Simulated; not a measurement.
Entries from a set of simulations; values are calculated unless marked as measured.

## LuAg, from a guessed structure to a relaxed one

It takes space group P2_1/m (No. 11, monoclinic). Conventional cell: a = 3.571 Å, b = 4.765 Å, c = 5.772 Å, α = 90.00°, β = 108.11°, γ = 90.00°. Lu has 7 Ag at 3.00 to 3.06 Å nearest. Nearest to Ag lie 2 Ag at 2.97 Å and 7 Lu at 3.00 to 3.06 Å. Farther neighbours are not listed.

```
Lu Ag
1.0
     3.57102    0.00000   -0.00443
     0.00000    4.76490    0.00000
    -1.78737    0.00000    5.48839
Lu Ag
2 2
Direct
  0.14626 0.75000 0.79108
  0.85374 0.25000 0.20892
  0.41814 0.75000 0.33816
  0.58186 0.25000 0.66184
```

* method: DFT, PBE, plane-wave PAW, files of the set soft_1, scalar-relativistic, no spin, cell and ions relaxed at zero pressure; PAW set soft_1 (and 1 further level or step)
* program: unnamed code
* settings of one run: cutoff 420 eV, 8×6×5 k-mesh, Fermi-Dirac occupations, smearing width 0.05 eV, PAW set soft 1
* cost: 2 runs, 35 s in all on 4 threads of Intel Xeon Platinum 8559C (Emerald Rapids), shared host (the runs of this entry)
* notes: Bands cross the Fermi level, so it is a metal or semimetal at this level. Spin-orbit coupling is left out, which can matter for elements this heavy. The runs have no spin, and magnetism wasn’t tested.
* space group, relaxed: P2_1/m
* conventional cell: a = 3.571, b = 4.765, c = 5.772 Å; α = 90.0°, β = 108.1°, γ = 90.0°
* volume per atom: 23.34 Å³ (guess 22.24)

LuAg relaxes to P2_1/m with a = 3.571, b = 4.765 and c = 5.772 Å. The guessed volume was 5 % too small.

[Logs are printed without paths, hosts, clocks, repeated set-up lines and the standing remarks that a program may print on its own settings, such as how far it seeks lower states.]

[Hosts, paths, dates, database ids (printed as entryN), source tags and the programs' standing remarks are cut or masked in the printed files.]
